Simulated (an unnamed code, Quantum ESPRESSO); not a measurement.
# Screening and band shifts of honeycomb GaN, 1 layer, part 6 of 6

Wanted: polarisability and gap of honeycomb GaN, 1 layer against a perpendicular field.

Quantum ESPRESSO 7.5; plane-wave DFT, PBE, GBRV ultrasoft pseudopotentials; geometry and cross-check by the unnamed code with PAW datasets.

So far. Step 14 (Valence density): The density integrates to 24.000 electrons, as the 24 of the input ask. Step 19 (Cross-check with the unnamed code: field 0.1 V/Å): At 0.1 V/Å the unnamed code's dipole is 0.0127 e Å against 0.0127 from pw.x.

## (22) SCF with pw.x, with eopreg = 0.01

How much does a setting matter? One run is repeated with a change.

Level of this step: plane-wave DFT, PBE, GBRV ultrasoft pseudopotentials (Quantum ESPRESSO 7.5).

The input, f1.w0.in:

```
&control
  prefix = 'f1.w0'
  outdir = './out'
  pseudo_dir = './pseudo'
  calculation = 'scf'
  tprnfor = .true.
  tefield = .true.
  dipfield = .true.
/
&system
  ibrav = 0
  nat = 2
  ntyp = 2
  ecutwfc = 40
  ecutrho = 200
  occupations = 'smearing'
  smearing = 'fd'
  degauss = 0.004
  edir = 3
  emaxpos = 0.97
  eopreg = 0.01
  eamp = 0.00194469
/
&electrons
  conv_thr = 1e-09
  mixing_beta = 0.4
  electron_maxstep = 120
  mixing_mode = 'plain'
/
ATOMIC_SPECIES
  N   14.0070  n_pbe_v1.2.uspp.F.UPF
  Ga  69.7230  ga_pbe_v1.4.uspp.F.UPF
CELL_PARAMETERS angstrom
  3.21113844543304 0.00000000000000 0.00000000000000
  -1.60556922271652 2.78092746881388 0.00000000000000
  0.00000000000000 0.00000000000000 17.00000000000000
ATOMIC_POSITIONS crystal
  N   0.666666666667 0.333333333333 0.500000039438
  Ga  0.333333333333 0.666666666667 0.499999960562
K_POINTS automatic
  12 12 1 0 0 0
```

Command:

```bash
$ OMP_NUM_THREADS=1 mpirun -n 2 pw.x -nk 2 -in f1.w0.in > f1.w0.out
```

The log of the run:

```text
[banner, memory and clock lines left out]
Program PWSCF v.7.5 starts
[citation notice left out]

[...]
bravais-lattice index     =            0
     lattice parameter (alat)  =       6.0682  a.u.
     unit-cell volume          =    1024.4581 (a.u.)^3
     number of atoms/cell      =            2
     number of atomic types    =            2
     number of electrons       =        24.00
     number of Kohn-Sham states=           16
     kinetic-energy cutoff     =      40.0000  Ry
     charge density cutoff     =     200.0000  Ry
     scf convergence threshold =      1.0E-09
     mixing beta               =       0.4000
     number of iterations used =            8  plain     mixing
     Exchange-correlation=  SLA  PW   PBX  PBC
                           (   1   4   3   4   0   0   0)

[...]
PseudoPot. # 1 for N  read from file:
     ./pseudo/n_pbe_v1.2.uspp.F.UPF
     Pseudo is Ultrasoft + core correction, Zval =  5.0
     Generated by new atomic code, or converted to UPF format
     Using radial grid of  729 points,  4 beta functions with:
                l(1) =   0
                l(2) =   0
                l(3) =   1
                l(4) =   1
     Q(r) pseudized with  8 coefficients,  rinner =    0.900   0.900   0.900

     PseudoPot. # 2 for Ga read from file:
     ./pseudo/ga_pbe_v1.4.uspp.F.UPF
     Pseudo is Ultrasoft + core correction, Zval = 19.0
     Generated by new atomic code, or converted to UPF format
     Using radial grid of  871 points,  6 beta functions with:
                l(1) =   0
                l(2) =   0
                l(3) =   1
                l(4) =   1
                l(5) =   2
                l(6) =   2
     Q(r) pseudized with  8 coefficients,  rinner =    1.250   1.250   1.250
                                                       1.250   1.250

     atomic species   valence    mass     pseudopotential
     N                 5.00    14.00700     N ( 1.00)
     Ga               19.00    69.72300     Ga( 1.00)

     No symmetry found

[...]
number of k points=    74  Fermi-Dirac smearing, width (Ry)=  0.0040
[...]
Dense  grid:    49051 G-vectors     FFT dimensions: (  27,  27, 150)

     Smooth grid:    34929 G-vectors     FFT dimensions: (  25,  25, 135)

     Initial potential from superposition of free atoms

     starting charge      23.0000, renormalised to      24.0000

     negative rho (up, down):  2.325E-03 0.000E+00

     Adding external electric field

     Computed dipole along edir(3) :
        Dipole                0.0000 Ry au,          0.0000 Debye
        Dipole field          0.0000 Ry au,

        E field amplitude [Ha a.u.]:  1.9447E-03
        Potential amp.        0.1237 Ry
        Total length         31.8041 bohr

     Starting wfcs are   16 randomized atomic wfcs

     Self-consistent Calculation

     iteration #  1     ecut=    40.00 Ry     beta= 0.40
     Davidson diagonalization with overlap
     ethr =  1.00E-02,  avg # of iterations =  9.3

     negative rho (up, down):  8.347E-05 0.000E+00

     Adding external electric field

     Computed dipole along edir(3) :
        Dipole                0.5480 Ry au,          1.3929 Debye
        Dipole field          0.0067 Ry au,

        E field amplitude [Ha a.u.]:  1.9447E-03
        Potential amp.       -0.3039 Ry
        Total length         31.8041 bohr

     total energy              =    -432.69531728 Ry
     estimated scf accuracy    <       6.96356618 Ry

     iteration #  2     ecut=    40.00 Ry     beta= 0.40
[...]
negative rho (up, down):  6.808E-05 0.000E+00

[...]
Dipole                0.2527 Ry au,          0.6423 Debye
[...]
E field amplitude [Ha a.u.]:  1.9447E-03
[...]
total energy              =    -435.43125299 Ry
     estimated scf accuracy    <       0.88485314 Ry

     iteration #  3     ecut=    40.00 Ry     beta= 0.40
[...]
negative rho (up, down):  5.803E-05 0.000E+00

[...]
Dipole                0.2063 Ry au,          0.5243 Debye
[...]
E field amplitude [Ha a.u.]:  1.9447E-03
[...]
total energy              =    -435.49711312 Ry
     estimated scf accuracy    <       0.09826961 Ry

     iteration #  4     ecut=    40.00 Ry     beta= 0.40
[...]
negative rho (up, down):  1.336E-04 0.000E+00

[...]
Dipole                0.0560 Ry au,          0.1424 Debye
[...]
E field amplitude [Ha a.u.]:  1.9447E-03
[...]
total energy              =    -435.48901316 Ry
     estimated scf accuracy    <       0.02479949 Ry

     iteration #  5     ecut=    40.00 Ry     beta= 0.40
[...]
negative rho (up, down):  1.586E-04 0.000E+00

[...]
Dipole                0.0415 Ry au,          0.1054 Debye
[...]
E field amplitude [Ha a.u.]:  1.9447E-03
[...]
total energy              =    -435.49581614 Ry
     estimated scf accuracy    <       0.00346553 Ry

     iteration #  6     ecut=    40.00 Ry     beta= 0.40
[...]
negative rho (up, down):  2.357E-04 0.000E+00

[...]
Dipole                0.0262 Ry au,          0.0665 Debye
[...]
E field amplitude [Ha a.u.]:  1.9447E-03
[...]
total energy              =    -435.49644070 Ry
     estimated scf accuracy    <       0.00014359 Ry

[...]
iteration #  9     ecut=    40.00 Ry     beta= 0.40
[...]
negative rho (up, down):  3.696E-04 0.000E+00

[...]
Dipole                0.0240 Ry au,          0.0610 Debye
[...]
E field amplitude [Ha a.u.]:  1.9447E-03
[...]
total energy              =    -435.49650480 Ry
     estimated scf accuracy    <       0.00000008 Ry

     iteration # 10     ecut=    40.00 Ry     beta= 0.40
[...]
negative rho (up, down):  3.669E-04 0.000E+00

[...]
Dipole                0.0240 Ry au,          0.0610 Debye
[...]
E field amplitude [Ha a.u.]:  1.9447E-03
[...]
total energy              =    -435.49650482 Ry
     estimated scf accuracy    <       0.00000004 Ry

     iteration # 11     ecut=    40.00 Ry     beta= 0.40
[...]
negative rho (up, down):  3.645E-04 0.000E+00

[...]
Dipole                0.0240 Ry au,          0.0611 Debye
[...]
E field amplitude [Ha a.u.]:  1.9447E-03
[...]
total energy              =    -435.49650483 Ry
     estimated scf accuracy    <          3.1E-09 Ry

     iteration # 12     ecut=    40.00 Ry     beta= 0.40
[...]
negative rho (up, down):  3.601E-04 0.000E+00

[...]
Dipole                0.0240 Ry au,          0.0611 Debye
[...]
E field amplitude [Ha a.u.]:  1.9447E-03
[...]
End of self-consistent calculation

          k = 0.0000 0.0000 0.0000 (  4325 PWs)   bands (ev):

   -95.6788 -95.4780 -95.4780 -18.1123 -16.2477 -16.2477 -15.9370 -15.9370
   -15.2585  -5.4509  -3.1792  -3.1792  -0.7005   1.6910   2.0972   2.7933

          k = 0.0000 0.0962 0.0000 (  4337 PWs)   bands (ev):

   -95.6787 -95.4782 -95.4781 -18.0600 -16.2463 -16.2282 -15.9456 -15.9383
   -15.2253  -5.3412  -3.8018  -3.3210  -0.2459   1.8187   2.2126   2.9716

[...]
the Fermi energy is    -1.7577 ev

!    total energy              =    -435.49650484 Ry
     estimated scf accuracy    <          5.2E-10 Ry
     smearing contrib. (-TS)   =      -0.00000000 Ry
     internal energy E=F+TS    =    -435.49650484 Ry

     The total energy is F=E-TS. E is the sum of the following terms:
     one-electron contribution =   -1347.36940724 Ry
     hartree contribution      =     674.48533461 Ry
     xc contribution           =     -53.95429843 Ry
     ewald contribution        =     291.34195263 Ry
     electric field correction =      -0.00008641 Ry

     convergence has been achieved in  12 iterations

     negative rho (up, down):  3.601E-04 0.000E+00

     Forces acting on atoms (cartesian axes, Ry/au):

     atom    1 type  1   force =     0.00000013   -0.00000014   -0.00115006
     atom    2 type  2   force =    -0.00000013    0.00000014    0.00115006

     Total force =     0.001626     Total SCF correction =     0.000021

[...]
```

Beside the run it was changed from:

```
                     quantity   this run  unchanged run  difference
dipole along the normal (e·Å)    0.01272        0.01270      2.1e-5
             free energy (eV)  -5925.232      -5925.232     -2.7e-7
               SCF iterations         12              7
```

The free energy moves by -0.00014 meV an atom.

This run starts from superposed atoms, the unchanged one from a saved density, so their iteration counts don't compare.

The physical values in this table move by up to 0.16 %.

## (23) Worked from the printed numbers

α = Δp/E = (0.01270 − (0.00000)) e Å / 0.1 V/Å = 0.1270 e Å²/V; times e/(4πε₀) = 14.40 V Å this is 1.829 Å³. With A = 8.930 Å², 4πα/A = 2.573 Å.

## (24) Summary of results

```json
{
 "polarisability along the normal, a cell": "1.83 Å³",
 "sheet polarisability 4πα/A": "2.57 Å",
 "dipole without a field": "0 e·Å",
 "Kohn-Sham ionisation potential, upper face": "5.29 eV",
 "gap along the path at 0 V/Å": "2.18 eV",
 "gap along the path at 0.2 V/Å": "2.18 eV",
 "gap along the path at -0.2 V/Å": "2.18 eV"
}
```

What this shows: The sheet answers a field with a polarisability of 1.83 Å³ a cell, or 4πα/A = 2.57 Å (PBE, GBRV ultrasoft). In pw.x the dipole follows the field linearly over the range tried. A perfect conductor 2.57 Å thick would screen alike; the outer atoms lie 0.00 Å apart. At 0.1 V/Å the sheet takes 0.257 eV off the potential drop. At 0.2 V/Å the gap along the path is unchanged within 0.01 eV. Quantum ESPRESSO and the unnamed code give 1.829 and 1.834 Å³ for the polarisability (pw.x from 0 and 0.1 V/Å, the unnamed code from ±0.1 V/Å), which agree. The ions stay at their zero-field places, so this is the electrons' response alone. Semilocal gaps are too small, and in strong fields empty levels can belong to the vacuum. Spin-orbit coupling is left out; depending on the atoms that carry the levels of interest, it can split and shift them by some tens of meV.

[Logs are printed without paths, hosts, clocks, repeated set-up lines and the standing remarks that a program may print on its own settings, such as how far it seeks lower states.]

[Hosts, paths, dates, database ids (printed as entryN), source tags and the programs' standing remarks are cut or masked in the printed files.]

[Maps of the electrostatic potential energy from the unnamed code leave out the sawtooth potential of an applied field or a dipole correction, so their vacuum need not be flat; planar profiles and work functions include it.]
